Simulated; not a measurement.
# 1T-ZrS2 monolayer in a perpendicular field

Wanted: the out-of-plane response of the 1T-ZrS2 monolayer. A positive field points along +c.

Calculated with an electronic-structure code; plane-wave DFT, PBE-D3(BJ), built-in PAW.

Most raw output is cut from this account.

### 1. Set-up

The cell holds 3 atoms: 2 S and 1 Zr. Its edges and angles: a = 3.680 Å, b = 3.680 Å, c = 37.351 Å, α = 90.0°, β = 90.0°, γ = 120.0°. Vacuum lies along c.

### 2. Relaxation

The starting cell is a guess, so the in-plane lattice and the atoms are relaxed first, with the slab cut off from its images along the normal.

input.yaml reads:

```yaml
crystal:
  lattice:
    - [3.68, 0.0, 0.0]
    - [-1.84, 3.1869734859, 0.0]
    - [0.0, 0.0, 37.3508041319]
  atoms:
    - { symbol: S, position: [0.6666666667, 0.3333333333, 0.4578214686] }
    - { symbol: Zr, position: [0.0, 0.0, 0.5] }
    - { symbol: S, position: [0.3333333333, 0.6666666667, 0.5421785314] }
  periodic: [true, true, false]
kpoints:
  mp_grid: { grid: [12, 12, 1] }
hamiltonian:
  xc: pbe
  dispersion: d3bj
scf:
  occupations: { method: fermi_dirac, width: 0.05 }
  convergence: { dr2_threshold: 1.0e-09 }
relax:
  f_tol: 0.004
  max_steps: 90
  cell: {}
output:
  write_potential: true
  write_density: true
  volumetric_format: npy
```

Started as:

```
dft run input.yaml --threads 2 --pin off --max-ram 3072MiB --backend cpu --events-out ev --progress --plain --runs-dir out
```

Wall time 21 s (2 threads of Arm Neoverse V2, shared host); peak memory 0.63 GiB.

Relaxation path:

```csv
step,energy less that of the first step (eV),largest force component (eV/Å),volume (Å³)
1,0.0000,1.3574,438.05
2,-0.1295,0.8165,434.44
3,-0.1867,0.0556,433.78
4,-0.1878,0.0059,431.60
5,-0.1879,0.0008,430.50
6*,-0.1878,0.0009,430.50
```

Relaxation steps marked * repeat the geometry before them on a plane-wave basis chosen anew for their cell, so energy and pressure can jump there.

The run keeps the 12 symmetry operations that it works with, so distortions that break them were not tested.

| cell as run | before | after | change |
| --- | --- | --- | --- |
| a (Å) | 3.680 | 3.648 | -0.9 % |
| b (Å) | 3.680 | 3.648 | -0.9 % |

The atoms that moved most (Å, along periodic axes as changes of fractional coordinates times the final cell, across vacuum about the mean position):

```
atom     dx     dy      dz  length
  S1  0.000  0.000   0.117   0.117
  S3  0.000  0.000  -0.117   0.117
```

The relaxed structure:

```xyz
3
Lattice="3.6482 0.0000 0.0000 -1.8241 3.1594 0.0000 0.0000 0.0000 37.3508" Properties=species:S:1:pos:R:3
S     1.8241    1.0531   17.2167
Zr    0.0000    0.0000   18.6754
S     0.0000    2.1063   20.1341
```

The lattice constant a goes from 3.680 to 3.648 Å.

### 3. Single point, field 0

A sawtooth potential applies the field, turning back in the middle of the vacuum. With the dipole correction the typed value is the field outside the slab. The induced dipole is small, so the SCF threshold is tight.

The cell differs from the one that the last finished run ended in (c 37.351 → 20.917 Å).

input.yaml reads:

```yaml
crystal:
  lattice:
    - [3.6481554285, 0.0, 0.0]
    - [-1.8240777142, 3.159395278, 0.0]
    - [0.0, 0.0, 20.9174729608]
  atoms:
    - { symbol: S, position: [0.6666666667, 0.3333333333, 0.4302622987] }
    - { symbol: Zr, position: [0.0, 0.0, 0.5] }
    - { symbol: S, position: [0.3333333333, 0.6666666667, 0.5697377013] }
kpoints:
  mp_grid: { grid: [18, 18, 1] }
  band_path:
    path: [[0, 0, 0], [0.5, 0, 0], [0.33333333, 0.33333333, 0], [0, 0, 0]]
    npoints: 16
hamiltonian:
  xc: pbe
  dispersion: d3bj
scf:
  occupations: { method: fermi_dirac, width: 0.02585 }
  convergence: { dr2_threshold: 1.0e-10 }
efield:
  axis: 3
  dipole_correction: true
  ramp_position: 0.97
  ramp_width: 0.06
  amplitude: 0
output:
  dos: { projected: true, e_range: [-6, 5] }
  write_potential: true
  write_density: true
  volumetric_format: npy
  elf: true
```

It took 9.7 s on 2 threads; peak memory 0.49 GiB.

This step gave:

```yaml
gap_on_the_k_mesh: 1.104 eV
dipole_along_the_normal: -1.26e-7 e·Å
gap_along_the_path: 1.104 eV
smallest_direct_gap_along_the_path: 1.683 eV
ionisation_energy_upper_face: 6.403 eV
electron_affinity_upper_face: 5.299 eV
gap_the_smaller_of_path_and_mesh: 1.104 eV
```

Running mean over a fixed 2.8 Å (it still follows the layers) of the planar mean; the ramp of the sawtooth is left out. The electron's electrostatic potential energy less the Fermi level by z:

```
z (Å)  electron's electrostatic potential energy less the Fermi level (eV)
  3.0                                                                 5.86
  3.5                                                                 5.86
  4.0                                                                 5.86
  4.5                                                                 5.86
  5.0                                                                 5.86
  5.5                                                                 5.86
  6.0                                                                 5.84
  6.5                                                                 5.73
  7.0                                                                 5.21
  7.5                                                                 3.66
  8.0                                                                 1.59
  8.5                                                               -0.639
  9.0                                                                -3.70
  9.5                                                                -6.84
 10.0                                                                -8.26
 10.5                                                                -8.51
 11.0                                                                -8.15
 11.5                                                                -6.42
 12.0                                                                -3.13
 12.5                                                               -0.232
 13.0                                                                 1.95
 13.5                                                                 3.98
 14.0                                                                 5.36
 14.5                                                                 5.76
 15.0                                                                 5.84
 15.5                                                                 5.86
 16.0                                                                 5.86
 16.5                                                                 5.86
 17.0                                                                 5.86
 17.5                                                                 5.86
 18.0                                                                 5.86
```

The density of states has structure finer than the step of the table below, so its rows give means over 0.25 eV, whole bins alone (the curve runs from -6 to 2.55 eV). Peaks (eV: height): -3.740: 7.43, -3.550: 10.2, -3.020: 6.90, -2.910: 11.5, -2.770: 6.49, -2.610: 6.20, -0.980: 6.10.

The density of states by energy, zero at the Fermi level of the run, which the smearing sets inside the gap; means over each step:

energy (eV), density of states (states/eV a cell) and a bar:
```
    -5.00        0.0 
    -4.75        0.8 ####
    -4.50        1.2 ######
    -4.25        2.1 ##########
    -4.00        2.7 #############
    -3.75        4.0 ###################
    -3.50        4.6 #####################
    -3.25        1.3 ######
    -3.00        6.4 ##############################
    -2.75        4.9 #######################
    -2.50        4.1 ###################
    -2.25        1.4 ######
    -2.00        1.9 #########
    -1.75        3.6 #################
    -1.50        3.5 #################
    -1.25        2.3 ###########
    -1.00        2.4 ###########
    -0.75        0.4 ##
    -0.50        0.1 
    -0.25        0.0 
     0.00        0.0 
     0.25        0.0 
     0.50        0.2 #
     0.75        1.3 ######
     1.00        1.6 #######
     1.25        2.7 #############
     1.50        2.0 #########
     1.75        1.6 ########
     2.00        1.3 ######
     2.25        2.0 #########
```

Projected DOS per atom over height of the atomic layer and energy from the Fermi level. Layers: S Zr S from below.

Values in states/eV, 22 rows by 3 columns, each cell a mean:
```
0.27 1.56 0.27
0.17 1.02 0.17
0.18 1.47 0.18
0.22 1.78 0.22
0.15 0.95 0.15
0.01 0.06 0.01
0.00 0.00 0.00
0.01 0.00 0.01
0.27 0.04 0.27
1.20 0.15 1.20
1.65 0.33 1.65
1.04 0.28 1.04
0.86 0.43 0.86
1.85 1.28 1.85
1.33 1.37 1.33
1.49 0.94 1.49
1.14 0.98 1.14
0.69 0.67 0.69
0.32 0.37 0.32
0.00 0.00 0.00
0.00 0.00 0.00
0.00 0.00 0.00
```
Columns: height of the atomic layer (Å) from 9 to 11.9; rows upwards: energy from the Fermi level (eV) from -5.96 to 2.5.

Electronic bands along the path, in eV, zero at the Fermi level of the run, which the smearing sets inside the gap:

```csv
point,band 9,band 10,band 11,band 12,band 13,band 14,band 15,band 16
Γ,-3.16,-1.42,-0.54,-0.54,1.14,1.14,2.03,4.69
halfway,-2.91,-2.82,-1.39,-1.03,0.94,2.32,2.69,4.05
M,-2.95,-2.83,-1.72,-1.46,0.57,2.90,3.23,5.08
halfway,-2.77,-2.67,-2.35,-1.79,1.28,2.82,2.91,4.55
K,-3.65,-2.38,-2.38,-2.12,1.90,2.63,2.63,4.81
halfway,-3.23,-2.49,-2.08,-1.05,1.55,1.82,3.02,4.05
Γ,-3.16,-1.42,-0.54,-0.54,1.14,1.14,2.03,4.69
```

Electrostatic potential energy in the ca plane at fractional y = 0.000, with atoms of Zr within 0.2 Å of it. With pseudopotentials it is smooth inside the atoms' cores, unlike the true potential.

Ten even steps from '0' (-38 eV) to '9' (4 eV), each cell a mean:
```
99999999999999999999872000058999999999999999
99999999999999999999875100368999999999999999
99999999999999999999987655688999999999999999
99999999999999999999888888888899999999999999
99999999999999999998888888888899999999999999
99999999999999999998888888888899999999999999
99999999999999999999888767788999999999999999
99999999999999999999986322578999999999999999
99999999999999999999873000168999999999999999
99999999999999999999861000047999999999999999
```
Columns run along c (16.0 Å, from fractional 0.08 to 0.85 of the cell; values clipped at the 3rd and 97th percentile), rows up along a (3.6 Å). Atoms in or near the plane, at fractional coordinates: Zr at (0.50, 0.00).

ELF in the ca plane at fractional y = 0.000, with atoms of Zr within 0.2 Å of it. It is the smooth field of the valence electrons, not physical close to the nuclei.

Values, 6 rows by 16 columns, each cell a mean:
```
0.00 0.00 0.00 0.00 0.00 0.00 0.05 0.11 0.61 0.61 0.11 0.05 0.00 0.00 0.00 0.00
0.00 0.00 0.00 0.00 0.00 0.03 0.29 0.53 0.29 0.29 0.53 0.29 0.03 0.00 0.00 0.00
0.00 0.00 0.00 0.00 0.00 0.09 0.56 0.78 0.42 0.42 0.78 0.56 0.09 0.00 0.00 0.00
0.00 0.00 0.00 0.00 0.00 0.08 0.50 0.75 0.34 0.34 0.75 0.50 0.08 0.00 0.00 0.00
0.00 0.00 0.00 0.00 0.00 0.02 0.19 0.37 0.41 0.41 0.37 0.19 0.02 0.00 0.00 0.00
0.00 0.00 0.00 0.00 0.00 0.00 0.03 0.07 0.59 0.59 0.07 0.03 0.00 0.00 0.00 0.00
```
Columns run along c (16.0 Å, from fractional 0.08 to 0.85 of the cell), rows up along a (3.6 Å). Atoms in or near the plane, at fractional coordinates: Zr at (0.50, 0.00).

Valence density in the ca plane at fractional y = 0.000, with atoms of Zr within 0.2 Å of it. It is the smooth field of the valence electrons, not physical close to the nuclei.

Ten steps, logarithmic in the rise over the least value, from '0' (0.0 e/Å³) to '9' (3.9 e/Å³), each cell a mean:
```
00000000000000000011237999852210000000000000
00000000000000000012335898743211000000000000
00000000000000000123344565444321000000000000
00000000000000000134444433444432100000000000
00000000000000000134554333455442100000000000
00000000000000000134554333445432100000000000
00000000000000000123444444444432100000000000
00000000000000000112345677643321000000000000
00000000000000000011236999853210000000000000
00000000000000000011237999952110000000000000
```
Columns run along c (16.0 Å, from fractional 0.08 to 0.85 of the cell), rows up along a (3.6 Å). Atoms in or near the plane, at fractional coordinates: Zr at (0.50, 0.00).

The gap is 1.10 eV, with the valence edge 6.40 eV and the conduction edge 5.30 eV under the upper vacuum level.

### 4. Atoms held, field 0.1 V/Å

input.yaml: that of step 3 with these lines changed.

```diff
@@ -25,5 +25,4 @@
   ramp_width: 0.06
-  amplitude: 0
+  amplitude: 0.1
 output:
-  dos: { projected: true, e_range: [-6, 5] }
   write_potential: true
@@ -31,2 +30 @@
   volumetric_format: npy
-  elf: true
```

Wall time 11 s (2 threads); peak memory 0.47 GiB; 21 s of CPU time.

The dipole is 0.0302 e·Å, and the gap 1.104 eV.

### 5. Single point, field -0.1 V/Å

input.yaml: that of step 4 with these lines changed.

```diff
@@ -25,3 +25,3 @@
   ramp_width: 0.06
-  amplitude: 0.1
+  amplitude: -0.1
 output:
```

It took 11 s on 2 threads; peak memory 0.47 GiB; 21 s of CPU time.

The dipole is -0.0302 e·Å, and the gap 1.104 eV.

### 6. Response, atoms held

This step: plane-wave DFT, PBE-D3(BJ), built-in PAW; response to a field along the normal, atoms held.

The dipoles give the slope, and the difference of two potentials shows where the field is screened.

This step gave:

```
equivalent conductor thickness p/(ε₀AE) : 4.733 Å
distance between the outer atoms        : 2.917 Å
```

The dipole of the cell by applied field:

```
applied field (V/Å)  dipole of the cell (e·Å)
            -0.1000                   -0.0302
             0.0000                   -1.3e-7
             0.1000                    0.0302
```

Local field over the applied field, running mean. From the potentials at -0.1 and 0.1 V/Å; running mean over 2.5 Å. The local field over applied field by z:

```
z (Å)  local field over applied field
 4.07                           1.000
 4.36                           1.000
 4.79                           0.999
 5.08                           0.997
 5.52                           0.993
 5.81                           0.986
 6.10                           0.973
 6.54                           0.933
 6.83                           0.884
 7.12                           0.813
 7.55                           0.673
 7.84                           0.571
 8.28                           0.415
 8.57                           0.315
 8.86                           0.228
 9.30                           0.132
 9.59                          0.0943
 9.88                          0.0740
10.31                          0.0613
10.60                          0.0613
11.04                          0.0740
11.33                          0.0943
11.62                           0.132
12.06                           0.228
12.35                           0.315
12.64                           0.415
13.07                           0.571
13.36                           0.673
13.80                           0.813
14.09                           0.884
14.38                           0.933
14.82                           0.973
15.11                           0.986
15.40                           0.993
15.83                           0.997
16.12                           0.999
16.56                           1.000
16.85                           1.000
```

Electrons, planar mean, per unit field. The induced electron density by z:

```
z (Å)  induced electron density (e/Å³ per V/Å)
  4.5                                   2.4e-6
  5.0                                   8.5e-6
  5.5                                   2.9e-5
  6.0                                   9.5e-5
  6.5                                   3.0e-4
  7.0                                   8.4e-4
  7.5                                  0.00210
  8.0                                  0.00369
  8.5                                  0.00269
  9.0                                   5.8e-4
  9.5                                   3.0e-4
 10.0                                  -6.0e-4
 10.5                                   6.5e-5
 11.0                                   5.6e-4
 11.5                                  -4.5e-4
 12.0                                  -7.3e-4
 12.5                                 -0.00313
 13.0                                 -0.00349
 13.5                                 -0.00183
 14.0                                  -7.1e-4
 14.5                                  -2.5e-4
 15.0                                  -7.9e-5
 15.5                                  -2.4e-5
 16.0                                  -6.9e-6
 16.5                                  -2.0e-6
```

The smaller of the gaps on the path and on the k-mesh, counted as 0 under 0.03 eV. The gap stays at 1.10 eV for applied field from -0.1 to 0.1 V/Å.

By hand: between -0.1 and 0.1 V/Å the dipole changes by 0.06030 e·Å, a slope of 0.3015 e·Å²/V. A perfect conductor of thickness t has p = ε₀AEt, so t = 180.95 × 0.3015 / 11.526 = 4.73 Å (e/ε₀ = 180.95 V·Å, A in Å²).

The induced dipole is that of a conductor 4.73 Å thick.

### 7. Outcome

- gap without field: 1.10 eV
- ionisation energy, upper face: 6.40 eV
- electron affinity, upper face: 5.30 eV
- equivalent conductor thickness, atoms held: 4.73 Å

The induced dipole equals that of a perfect conductor 4.73 Å thick, while the outer atoms lie 2.92 Å apart; an out-of-plane ε follows only once a thickness t is chosen, by 1 − 1/ε = 4.73 Å / t. The gap stays within 0.01 eV of 1.10 eV over the fields run, up to 0.1 V/Å in size. Semilocal functionals give gaps that are too small, and excitons are not included. Spin-orbit coupling is left out.

[Logs are printed without paths, hosts, clocks, repeated set-up lines and the standing remarks that a program may print on its own settings, such as how far it seeks lower states.]

[Hosts, paths, dates, database ids (printed as entryN), source tags and the programs' standing remarks are cut or masked in the printed files.]

[Maps of the electrostatic potential energy from the program leave out the sawtooth potential of an applied field or a dipole correction, so their vacuum need not be flat; planar profiles and work functions include it.]
